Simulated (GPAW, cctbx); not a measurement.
# BN under hydrostatic strain (PBE): the 111 structure factor

Question: how do the X-ray and electron structure factors of 111 follow the lattice constant, and does the bonding part keep its size?

BN (F-43m, 8 atoms in the cube) is run at 7 fixed lattice constants; settings at the smallest: PBE, 600 eV, 11×11×11 k-points, Fermi–Dirac width 0.02 eV. All densities: GPAW, PBE, all-electron density rebuilt from PAW, static atoms, no spin–orbit coupling; “free” means superposed spherical PBE atoms. F and V are absolute values.

| a (Å) | d (Å) | F free (e) | F crystal (e) | ΔF (e) | V free (V) | V crystal (V) | Δρ at the bond midpoint (e/Å³) |
| --- | --- | --- | --- | --- | --- | --- | --- |
| 3.4848 | 2.0120 | 17.85 | 19.44 | +1.58 | 7.315 | 6.636 | +0.41 |
| 3.5393 | 2.0434 | 18.09 | 19.61 | +1.53 | 7.103 | 6.462 | +0.40 |
| 3.5864 | 2.0706 | 18.29 | 19.77 | +1.48 | 6.927 | 6.317 | +0.39 |
| 3.6772 | 2.1230 | 18.67 | 20.05 | +1.39 | 6.602 | 6.048 | +0.36 |
| 3.7244 | 2.1503 | 18.86 | 20.20 | +1.34 | 6.440 | 5.914 | +0.34 |
| 3.7752 | 2.1796 | 19.07 | 20.36 | +1.29 | 6.272 | 5.775 | +0.34 |

**Problem.** Fit |V(111)| of the crystal against a and predict it at a = 3.6300 Å.

Take x = a − 3.6. Least squares by hand for |V| = A + B·x, n = 6: Σx = 0.18730, Σy = 37.1520, Σx² = 0.069271, Σxy = 0.9718. B = (nΣxy − ΣxΣy)/(nΣx² − (Σx)²) = -2.9641, A = (Σy − BΣx)/n = 6.2845. Residuals: +0.010, -0.002, -0.008, -0.008, -0.002, +0.010 V.

At x = 0.0300 the line gives 6.196 V.

A parabola through the same points has an x² coefficient of +0.9330 (r.m.s. residual 0.000, against 0.007 for the line) and gives 6.186 V.

The withheld run gives 6.185 V: the line misses by +0.011 and the parabola by +0.001 V, on a range of 0.861 V across the series. Its full row: a (Å) 3.6300, d (Å) 2.0958, F free (e) 18.47, F crystal (e) 19.91, ΔF (e) +1.44, V free (V) 6.768, V crystal (V) 6.185, Δρ at the bond midpoint (e/Å³) +0.37.

|V| falls by 0.108 V, or 1.7 %, for each per cent of expansion. The bonding part ΔF goes from +1.58 e at the smallest cell to +1.29 e at the largest, so it shrinks as the cell expands. In V it is worth -9.3 to -7.9 %.

Measured cost of this study's runs, whether or not they are used above (BN):

| program | run | level | atoms | k-mesh | cutoff | hardware | runs | wall time |
| --- | --- | --- | --- | --- | --- | --- | --- | --- |
| GPAW | SCF and density | PBE | 2 | 11×11×11 | 600 eV | 1 thread of Intel Xeon at 2.80GHz (Skylake/Cascade Lake), overloaded host | 1 | 27 s |
| cctbx | structure factors | – | – | – | – | 1 thread of Intel Xeon at 2.80GHz (Skylake/Cascade Lake), shared host | 7 | 0.64 to 1.6 s each |
| GPAW | SCF and density | PBE | 2 | 11×11×11 | 600 eV | 1 thread of Intel Xeon at 2.80GHz (Skylake/Cascade Lake), shared host | 4 | 18 to 26 s each |
| GPAW | SCF and density | PBE | 2 | 10×10×10 | 600 eV | 1 thread of Intel Xeon at 2.80GHz (Skylake/Cascade Lake), shared host | 2 | 18 to 22 s each |

Each time is that of one step. Some steps read the files of earlier runs, which need not all be listed here.
